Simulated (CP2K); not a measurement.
# NEXAFS of fluorobenzene from linear-response TDDFT

Aim: the absorption lines of gas-phase fluorobenzene (C K edge), atom by atom, and how they depend on functional, basis and the core-level correction.

Program: CP2K 2026.2. Level of theory: linear-response TDDFT with core-valence separation, all-electron GAPW. Results are calculated unless marked as measured.

**1. Set-up**

Bond lengths: F1–C2 1.340 Å, C2–C3 1.391 Å, C3–C4 1.395 Å, C4–C5 1.397 Å, C5–C6 1.397 Å, C2–C7 1.391 Å, C6–C7 1.395 Å, C3–H8 1.085 Å, C4–H9 1.087 Å, C5–H10 1.088 Å, C6–H11 1.087 Å, C7–H12 1.085 Å. Angles: F1–C2–C3 119.5°, F1–C2–C7 119.5°, C3–C2–C7 121.0°, C2–C3–C4 119.5°, C2–C3–H8 119.7°, C4–C3–H8 120.8°, C3–C4–C5 119.9°, C3–C4–H9 120.0°, C5–C4–H9 120.1°, C4–C5–C6 120.2°, C4–C5–H10 119.9°, C6–C5–H10 119.9°, C5–C6–C7 119.9°, C5–C6–H11 120.1°.

**2. Relaxing the start structure**

The start structure is a rough guess, built from the bonding pattern.

Contents of run.inp:

```
&GLOBAL
  PROJECT mol
  RUN_TYPE GEO_OPT
  PRINT_LEVEL LOW
  PREFERRED_DIAG_LIBRARY SCALAPACK
&END GLOBAL
&MOTION
  &GEO_OPT
    OPTIMIZER BFGS
    MAX_ITER 60
    MAX_FORCE 6.0E-4
    MAX_DR 6.0E-3
    RMS_DR 3.0E-3
  &END GEO_OPT
&END MOTION
&FORCE_EVAL
  &DFT
    BASIS_SET_FILE_NAME BASIS_MOLOPT_UZH
    POTENTIAL_FILE_NAME POTENTIAL_UZH
    CHARGE 0
    &MGRID
      CUTOFF 320
      REL_CUTOFF 40
    &END MGRID
    &SCF
      EPS_SCF 1.0E-6
      MAX_SCF 60
    &END SCF
    &XC
      &XC_FUNCTIONAL PBE
      &END XC_FUNCTIONAL
    &END XC
  &END DFT
  &SUBSYS
    &CELL
      ABC 12 12 12
      PERIODIC XYZ
    &END CELL
    &TOPOLOGY
      &CENTER_COORDINATES
      &END CENTER_COORDINATES
    &END TOPOLOGY
    &COORD
      F     2.491600    1.034100    0.122300
      C     1.255600    0.521100    0.061600
      C     0.159300    1.376700    0.046500
      C    -1.127600    0.842900   -0.016600
      C    -1.305300   -0.541700   -0.064100
      C    -0.198000   -1.393100   -0.048400
      C     1.088600   -0.858700    0.014700
      H     0.314700    2.449900    0.084000
      H    -1.990800    1.503400   -0.028900
      H    -2.308700   -0.958200   -0.113300
      H    -0.338800   -2.470200   -0.085400
      H     1.959300   -1.506100    0.027600
    &END COORD
    &KIND F
      BASIS_SET TZV2P-MOLOPT-PBE-GTH-q7
      POTENTIAL GTH-PBE-q7
    &END KIND
    &KIND C
      BASIS_SET TZV2P-MOLOPT-PBE-GTH-q4
      POTENTIAL GTH-PBE-q4
    &END KIND
    &KIND H
      BASIS_SET TZV2P-MOLOPT-PBE-GTH-q1
      POTENTIAL GTH-PBE-q1
    &END KIND
  &END SUBSYS
&END FORCE_EVAL
```

The run is started by

```console
$ OMP_NUM_THREADS=4 cp2k.psmp -i run.inp -o run.out
```

Numbers of over 12 decimals in the logs are rounded to 6 here.

What it wrote:

```text
 [... set-up and first SCF ...]
    15 DIIS/Diag.  0.61E-06    0.8     0.00000037       -61.3328410451 -1.97E-11
  *** SCF run converged in    15 steps ***
  Electronic density on regular grids:        -36.0000001337       -0.0000001337
  Core density on regular grids:               35.9999999976       -0.0000000024
  Total charge density on r-space grids:       -0.0000001361
  Total charge density g-space grids:          -0.0000001361
  Overlap energy of the core charge distribution:               3.14901e-06
[...]
Total charge density on r-space grids:        0.0000015433
  Total charge density g-space grids:           0.0000015433
  Overlap energy of the core charge distribution:               2.93867e-06
  Self energy of the core charge distribution:               -151.375095
  Core Hamiltonian energy:                                     45.525619
  Hartree energy:                                              61.363883
  Exchange-correlation energy:                                -16.848542
  Total energy:                                               -61.334133
 ENERGY| Total FORCE_EVAL ( QS ) energy [hartree]            -61.334133
```

It took 8.1 min on 4 threads of Arm Neoverse V1, shared host; peak memory 1.1 GiB.

The optimisation converged. Bond lengths (Å): F1–C2 1.370, C2–C3 1.391, C2–C7 1.392, C3–C4 1.399, C4–C5 1.399, C5–C6 1.398, C6–C7 1.399, C–H 1.089.

**3. C K edge, PBEh(45%), aug-cc-pVDZ**

One atom of each bonding pattern is excited: C2 (bonded to 2 C and F), C3 (bonded to 2 C and H), counted 2 times, C4 (bonded to 2 C and H), counted 2 times and C5 (bonded to 2 C and H).

Contents of run.inp:

```
&GLOBAL
  PROJECT mol
  RUN_TYPE ENERGY
  PRINT_LEVEL LOW
  PREFERRED_DIAG_LIBRARY SCALAPACK
&END GLOBAL
&FORCE_EVAL
  &DFT
    BASIS_SET_FILE_NAME EMSL_BASIS_SETS
    POTENTIAL_FILE_NAME POTENTIAL
    AUTO_BASIS RI_XAS MEDIUM
    CHARGE 0
    &MGRID
      CUTOFF 300
      REL_CUTOFF 50
      NGRIDS 5
    &END MGRID
    &QS
      METHOD GAPW
    &END QS
    &POISSON
      PERIODIC NONE
      PSOLVER WAVELET
    &END POISSON
    &SCF
      SCF_GUESS ATOMIC
      EPS_SCF 1.0E-07
      MAX_SCF 60
    &END SCF
    &XC
      &XC_FUNCTIONAL
        &HYB_GGA_XC_PBEH
          _BETA 0.45
        &END HYB_GGA_XC_PBEH
      &END XC_FUNCTIONAL
      &HF
        FRACTION 0.45
        &MEMORY
          MAX_MEMORY 6000
        &END MEMORY
      &END HF
    &END XC
    &XAS_TDP
      &DONOR_STATES
        DEFINE_EXCITED BY_INDEX
        ATOM_LIST 2 3 4 5
        STATE_TYPES 1s 1s 1s 1s
        N_SEARCH 7
        LOCALIZE
      &END DONOR_STATES
      TAMM_DANCOFF T
      N_EXCITED 30
      GRID C 150 200
      &KERNEL
        RI_REGION 3
        &XC_FUNCTIONAL
          &HYB_GGA_XC_PBEH
            _BETA 0.45
          &END HYB_GGA_XC_PBEH
        &END XC_FUNCTIONAL
        &EXACT_EXCHANGE
          FRACTION 0.45
        &END EXACT_EXCHANGE
      &END KERNEL
    &END XAS_TDP
    &LOCALIZE
    &END LOCALIZE
  &END DFT
  &SUBSYS
    &CELL
      ABC 13 13 13
      PERIODIC NONE
    &END CELL
    &TOPOLOGY
      &CENTER_COORDINATES
      &END CENTER_COORDINATES
    &END TOPOLOGY
    &COORD
      F     2.483114    1.092671    0.128911
      C     1.230690    0.540119    0.062789
      C     0.128260    1.388549    0.041027
      C    -1.147284    0.818780   -0.026161
      C    -1.300735   -0.570862   -0.070467
      C    -0.173130   -1.397625   -0.043783
      C     1.111074   -0.846086    0.023581
      H     0.275864    2.466584    0.078313
      H    -2.023766    1.466307   -0.041437
      H    -2.297058   -1.007716   -0.125411
      H    -0.290104   -2.480899   -0.073963
      H     2.003075   -1.469823    0.046602
    &END COORD
    &KIND F
      BASIS_SET aug-cc-pVDZ
      POTENTIAL ALL
    &END KIND
    &KIND C
      BASIS_SET aug-cc-pVDZ
      POTENTIAL ALL
    &END KIND
    &KIND H
      BASIS_SET aug-cc-pVDZ
      POTENTIAL ALL
    &END KIND
  &END SUBSYS
&END FORCE_EVAL
```

What it wrote:

```text
[banner, memory and clock lines left out]
 [... set-up lines ...]
 [... banner ...]
 TOTAL NUMBERS AND MAXIMUM NUMBERS
  Total number of            - Atomic kinds:                                   3
                             - Atoms:                                         12
                             - Shell sets:                                    81
                             - Shells:                                        88
                             - Primitive Cartesian functions:                154
                             - Cartesian basis functions:                    220
                             - Spherical basis functions:                    206
  Maximum angular momentum of the orbital basis functions:                     2
 SCF PARAMETERS         Density guess:                                    ATOMIC
                        max_scf:                                              60
                        max_scf_history:                                       0
                        max_diis:                                              4
                        eps_scf:                                        1.00E-07
                        eps_scf_history:                                0.00E+00
                        eps_diis:                                       1.00E-01
                        eps_eigval:                                     1.00E-05
                        level_shift [a.u.]:                             0.000000
                        Mixing method:                           DIRECT_P_MIXING
                        No outer SCF
 Extrapolation method: initial_guess
 Number of electrons:                                                         50
 Number of occupied orbitals:                                                 25
 Number of molecular orbitals:                                                25
 Number of orbital functions:                                                206
 Number of independent orbital functions:                                    206
 SCF WAVEFUNCTION OPTIMIZATION
  Step     Update method      Time    Convergence         Total energy    Change
     1 P_Mix/Diag. 0.40E+00   11.6     3.35345107      -333.2227987678 -3.33E+02
     2 P_Mix/Diag. 0.40E+00    2.3     1.94370005      -332.1611118770  1.06E+00
     3 P_Mix/Diag. 0.40E+00    2.3     1.14556361      -331.6754743063  4.86E-01
     4 P_Mix/Diag. 0.40E+00    2.3     0.68973370      -331.4417650178  2.34E-01
     5 P_Mix/Diag. 0.40E+00    2.3     0.43227494      -331.3229636337  1.19E-01
     6 P_Mix/Diag. 0.40E+00    2.3     0.28560218      -331.2596254946  6.33E-02
     7 P_Mix/Diag. 0.40E+00    2.3     0.18798398      -331.2245747270  3.51E-02
     8 P_Mix/Diag. 0.40E+00    2.3     0.12325818      -331.2046460406  1.99E-02
     9 P_Mix/Diag. 0.40E+00    2.3     0.08053781      -331.1931021804  1.15E-02
    10 DIIS/Diag.  0.85E-03    2.3     0.05970613      -331.1863319098  6.77E-03
    11 DIIS/Diag.  0.35E-04    2.3     0.00012210      -331.1764180036  9.91E-03
    12 DIIS/Diag.  0.17E-04    2.3     0.00013378      -331.1764180095 -5.80E-09
    13 DIIS/Diag.  0.12E-04    2.3     0.00003752      -331.1764180103 -8.50E-10
    14 DIIS/Diag.  0.12E-05    2.2     0.00000497      -331.1764180105 -2.32E-10
    15 DIIS/Diag.  0.59E-06    2.2     0.00000390      -331.1764180105 -8.41E-12
    16 DIIS/Diag.  0.52E-06    2.3     0.00000082      -331.1764180105 -9.09E-13
    17 DIIS/Diag.  0.13E-06    2.3     0.00000034      -331.1764180105 -2.27E-13
    18 DIIS/Diag.  0.29E-07    2.4     0.00000007      -331.1764180105 -2.27E-13
  *** SCF run converged in    18 steps ***
  Electronic density on regular grids:        -35.7449491052       14.2550508948
  Core density on regular grids:               50.0000000000       -0.0000000000
  Hard and soft densities (Lebedev):         -258.3208347379     -244.0657845256
  Total Rho_soft + Rho1_hard - Rho1_soft      -49.9999993175
  Total charge density (r-space):               0.0000006825
  Total Rho_soft + Rho0_soft (g-space):         0.0000005295
  Overlap energy of the core charge distribution:               1.17322e-05
  Self energy of the core charge distribution:               -286.292239
  Core Hamiltonian energy:                                    -46.486573
  Hartree energy:                                              94.159498
  Exchange-correlation energy:                                 -9.536352
  Hartree-Fock Exchange energy:                               -19.304238
  GAPW| Exc from hard and soft atomic rho1:                   -15.658755
  GAPW| local Eh = 1 center integrals:                        -48.057771
  Total energy:                                              -331.176418
  !===========================================================================!
  !                              XAS TDP                                      !
  !    Starting TDDFPT driven X-rays absorption spectroscopy calculations     !
  !===========================================================================!
  # Create and initialize the XAS_TDP environment
 LOCALIZE| The spread relative to a set of orbitals is computed
 LOCALIZE| Orbitals to be localized: Those with index between          1 and        7
 LOCALIZE| Spread defined by the Berry phase operator
 LOCALIZE| Optimal unitary transformation generated by Jacobi algorithm
  XAS_TDP| Reference calculation: Restricted Closed-Shell Kohn-Sham
  XAS_TDP| Tamm-Dancoff Approximation (TDA): On
  XAS_TDP| Transition Dipole Representation: VELOCITY
  XAS_TDP| EPS_PGF_XAS: 1.0E-05 (= EPS_PGF_ORB)
  XAS_TDP| EPS_FILTER: 1.0E-10
  XAS_TDP| Radial Grid(s) Info: Kind,  na,  nr
                                   C, 150, 200
  XAS_TDP| RI Region's Radius:  3.00 Ang
  XAS_TDP| XC Kernel Functional(s) used for the kernel:
 [... set-up lines ...]
  XAS_TDP| Exact Exchange Kernel: Yes
  EXACT_EXCHANGE| Scale: 0.450
  EXACT_EXCHANGE| Potential : Coulomb
  EXACT_EXCHANGE| EPS_SCREENING: 1.0E-08
  XAS_TDP| Overlap matrix occupation:  1.00
  # Localizing core orbitals for better identification
    Spread Functional     sum_in -w_i ln(|z_in|^2)    sum_in w_i(1-|z_in|^2)
                          sum_in w_i(1-|z_in|^2)/n
    Initial Spread (Berry) :                 3.8504021619        3.7475948714
                                             0.5353706959
    Localization by iterative Jacobi rotation
    Localization  for spin   1 converged in      3 iterations
    Spread Functional     sum_in -w_i ln(|z_in|^2)    sum_in w_i(1-|z_in|^2)
                          sum_in w_i(1-|z_in|^2)/n
    Total Spread (Berry) :                   0.6324255486        0.6317730939
                                             0.0902532991
  # Diagonalize localized MOs wrt the KS matrix in the subspace of each excited
    atom for better donor state identification.
  # Assign the relevant subset of the    7  lowest energy MOs to excited atoms
                    Associated    Associated        Distance to   MO spread (Ang^2)
  Spin  MO index    atom index     atom kind    MO center (Ang)   -w_i ln(|z_ij|^2)
     1         2             2             C          1.426E-04           2.755E-02
     1         4             4             C          8.276E-06           2.757E-02
     1         6             3             C          2.284E-05           2.757E-02
     1         7             5             C          3.883E-06           2.757E-02
  # Integrating the xc kernel on the atomic grids ...
      Excited atom, natoms in RI_REGION:
                 2                    9
                 3                    9
                 4                    9
                 5                    9
  # Computing the RI 3-center Coulomb integrals ...
  # Computing the RI 3-center Exchange integrals for batch    1(/   2) of 2 atoms of kind: C
  # Start of calculations for donor state of type 1s for atom   3 of kind C
    The following localized MO(s) have been associated with the donor state(s)
    based on the overlap with the components of a minimal STO basis:
                                             Spin   MO index     overlap(sum)
                                                1          6          0.97989
    The next best overlap for spin 1 is 0.00000 for MO with index    1
    Mulliken population analysis retricted to the associated MO(s) yields:
                                                  Spin  MO index     charge
                                                     1         6      0.978
    Calculations done:
    First singlet XAS excitation energy (eV):                281.551886
  # Start of calculations for donor state of type 1s for atom   4 of kind C
    The following localized MO(s) have been associated with the donor state(s)
    based on the overlap with the components of a minimal STO basis:
                                             Spin   MO index     overlap(sum)
                                                1          4          0.97879
    The next best overlap for spin 1 is 0.00000 for MO with index    1
    Mulliken population analysis retricted to the associated MO(s) yields:
                                                  Spin  MO index     charge
                                                     1         4      0.977
    Calculations done:
    First singlet XAS excitation energy (eV):                281.436724
  # Computing the RI 3-center Exchange integrals for batch    2(/   2) of 2 atoms of kind: C
  # Start of calculations for donor state of type 1s for atom   2 of kind C
    The following localized MO(s) have been associated with the donor state(s)
    based on the overlap with the components of a minimal STO basis:
                                             Spin   MO index     overlap(sum)
                                                1          2          0.98532
    The next best overlap for spin 1 is 0.00000 for MO with index    1
    Mulliken population analysis retricted to the associated MO(s) yields:
                                                  Spin  MO index     charge
                                                     1         2      0.985
    Calculations done:
    First singlet XAS excitation energy (eV):                283.592725
  # Start of calculations for donor state of type 1s for atom   5 of kind C
    The following localized MO(s) have been associated with the donor state(s)
    based on the overlap with the components of a minimal STO basis:
                                             Spin   MO index     overlap(sum)
                                                1          7          0.97727
    The next best overlap for spin 1 is 0.00000 for MO with index    1
    Mulliken population analysis retricted to the associated MO(s) yields:
                                                  Spin  MO index     charge
                                                     1         7      0.976
    Calculations done:
    First singlet XAS excitation energy (eV):                281.569702
  !===========================================================================!
  !     End of TDDFPT driven X-rays absorption spectroscopy calculations      !
  !===========================================================================!
 ENERGY| Total FORCE_EVAL ( QS ) energy [hartree]           -331.176418
```

Wall time 66 s (4 threads); peak memory 2.4 GiB.

206 basis functions. The leading line of an atom is its first one with 35 % of the strongest within 2.5 eV of its lowest line over the strength cut. The first lines with a strength over 0.0015, states within 0.01 eV together:

| atom | energy (eV) | states | strength, one atom |
| --- | --- | --- | --- |
| C2 (bonded to 2 C and F) | 283.59 | 1 | 0.0607 |
|  | 286.15 | 1 | 0.0466 |
|  | 287.94 | 1 | 0.0021 |
|  | 288.69 | 1 | 0.0019 |
|  | 289.02 | 1 | 0.0047 |
|  | 289.50 | 1 | 0.0037 |
|  | 289.94 | 2 | 0.0042 |
| C3 (bonded to 2 C and H), 2 alike | 281.55 | 1 | 0.0494 |
|  | 284.52 | 1 | 0.0113 |
|  | 285.44 | 1 | 0.0029 |
|  | 286.26 | 1 | 0.0035 |
|  | 287.30 | 1 | 0.0031 |
|  | 287.44 | 2 | 0.0051 |
|  | 287.84 | 1 | 0.0070 |
| C4 (bonded to 2 C and H), 2 alike | 281.44 | 1 | 0.0535 |
|  | 284.46 | 1 | 0.0111 |
|  | 286.25 | 1 | 0.0041 |
|  | 286.63 | 1 | 0.0017 |
|  | 287.28 | 1 | 0.0071 |
|  | 287.40 | 1 | 0.0024 |
|  | 288.17 | 1 | 0.0051 |
| C5 (bonded to 2 C and H) | 281.57 | 1 | 0.0520 |
|  | 284.26 | 1 | 0.0107 |
|  | 285.47 | 1 | 0.0028 |
|  | 286.07 | 1 | 0.0028 |
|  | 286.30 | 1 | 0.0032 |
|  | 287.12 | 1 | 0.0051 |
|  | 287.20 | 1 | 0.0044 |

On this uncorrected scale the thresholds (GW2X ionisation energy less its shift, from the run below) lie at C2 288.5, C3 286.4, C4 286.5 and C5 286.3 eV; lines above them are discretised continuum.

Broadened with Gaussians of full width 0.5 eV, alike atoms added (oscillator strength per eV; rows of zeros left out):

| E (eV) | sum | C2 | C3 | C4 |
| --- | --- | --- | --- | --- |
| 280.75 | 0.001 | 0.000 | 0.000 | 0.001 |
| 281.00 | 0.034 | 0.000 | 0.006 | 0.025 |
| 281.25 | 0.235 | 0.000 | 0.068 | 0.136 |
| 281.50 | 0.463 | 0.000 | 0.179 | 0.191 |
| 281.75 | 0.256 | 0.000 | 0.120 | 0.068 |
| 282.00 | 0.039 | 0.000 | 0.020 | 0.006 |
| 282.25 | 0.002 | 0.000 | 0.001 | 0.000 |
| 283.00 | 0.003 | 0.002 | 0.000 | 0.000 |
| 283.25 | 0.032 | 0.031 | 0.001 | 0.000 |
| 283.50 | 0.105 | 0.103 | 0.001 | 0.001 |
| 283.75 | 0.089 | 0.087 | 0.000 | 0.001 |
| 284.00 | 0.034 | 0.018 | 0.002 | 0.004 |
| 284.25 | 0.066 | 0.001 | 0.019 | 0.026 |
| 284.50 | 0.094 | 0.000 | 0.042 | 0.041 |
| 284.75 | 0.041 | 0.000 | 0.023 | 0.016 |
| 285.00 | 0.007 | 0.000 | 0.005 | 0.002 |
| 285.25 | 0.015 | 0.000 | 0.010 | 0.002 |
| 285.50 | 0.031 | 0.001 | 0.016 | 0.008 |
| 285.75 | 0.041 | 0.015 | 0.011 | 0.010 |
| 286.00 | 0.103 | 0.069 | 0.014 | 0.012 |
| 286.25 | 0.128 | 0.078 | 0.021 | 0.019 |
| 286.50 | 0.055 | 0.022 | 0.014 | 0.014 |
| 286.75 | 0.019 | 0.002 | 0.005 | 0.008 |
| 287.00 | 0.039 | 0.000 | 0.010 | 0.015 |
| 287.25 | 0.084 | 0.000 | 0.027 | 0.038 |
| 287.50 | 0.074 | 0.000 | 0.035 | 0.032 |
| 287.75 | 0.061 | 0.003 | 0.038 | 0.014 |
| 288.00 | 0.084 | 0.004 | 0.041 | 0.023 |
| 288.25 | 0.095 | 0.003 | 0.028 | 0.038 |
| 288.50 | 0.082 | 0.005 | 0.012 | 0.044 |
| 288.75 | 0.056 | 0.009 | 0.006 | 0.034 |
| 289.00 | 0.032 | 0.011 | 0.003 | 0.017 |
| 289.25 | 0.031 | 0.009 | 0.003 | 0.017 |
| 289.50 | 0.044 | 0.011 | 0.013 | 0.015 |
| 289.75 | 0.115 | 0.014 | 0.059 | 0.014 |
| 290.00 | 0.184 | 0.018 | 0.075 | 0.040 |
| 290.25 | 0.127 | 0.014 | 0.027 | 0.062 |
| 290.50 | 0.073 | 0.007 | 0.009 | 0.054 |

(Continued in part 2 of 3.)

[Banner, clock and machine lines of the logs are left out without a mark of their own.]

[Logs are printed without paths, hosts, clocks, repeated set-up lines and the standing remarks that a program may print on its own settings, such as how far it seeks lower states.]

[Hosts, paths, dates, database ids (printed as entryN), source tags and the programs' standing remarks are cut or masked in the printed files.]
